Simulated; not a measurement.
Two G0W0 runs on CdF2 (fluorite (111) film, 1 layers).

The cell holds 3 atoms: 2 F and 1 Cd. Its edges and angles: a = 3.810 Å, b = 3.810 Å, c = 26.100 Å, α = 90.0°, β = 90.0°, γ = 120.0°. It derives from CdF2. Vacuum lies along c.

```xyz
3
Lattice="3.8099 0.0000 0.0000 -1.9049 3.2995 0.0000 0.0000 0.0000 26.1000" Properties=species:S:1:pos:R:3
F     1.9049    1.0998   12.3261
Cd    0.0000    0.0000   13.0500
F     0.0000    2.1996   13.7739
```

The structure was relaxed with LDA (ions only). The runs that relaxed it are not among those shown. PAW set soft_2, made with PBE.

The first (start LDA, 6×6×1 mesh, 390 empty bands, screening to 65 eV; 8 threads of Arm Neoverse V1, shared host) gave, on its mesh: starting gap 3.25 eV, G0W0 gap 6.88 eV, mean of 1 + 4πα/V (set by the cell height) 1.22, 63 s.

The second changes empty bands from 390 to 160 and screening cutoff (eV) from 65.0 to 36. What does it give?

It gave: starting gap 3.25 eV, G0W0 gap 7.46 eV, mean of 1 + 4πα/V (set by the cell height) 1.22, 15 s. The G0W0 gap moves by +0.58 eV, +0.00 eV from the start and +0.58 eV from the correction. Σc changes by −0.39 eV at the valence top and +0.19 eV at the conduction bottom, and Σx − Vxc between them by +0.00 eV.

Limits: not at the basis limit; coarse mesh for a sheet; d shell near the gap, gap tends to lie low; no spin-orbit coupling.

[Paths, hosts, dates, memory and timing lines, banners, echoed tables and standing remarks are left out of the program output.]

[Logs are printed without paths, hosts, clocks, repeated set-up lines and the standing remarks that a program may print on its own settings, such as how far it seeks lower states.]

[Runs of the session that timed out or met a known fault of the program may be left out.]

[Cells called generated may have been cut or substituted from an entry of the Crystallography Open Database or the Materials Project.]

[Hosts, paths, dates, database ids (printed as entryN), source tags and the programs' standing remarks are cut or masked in the printed files.]
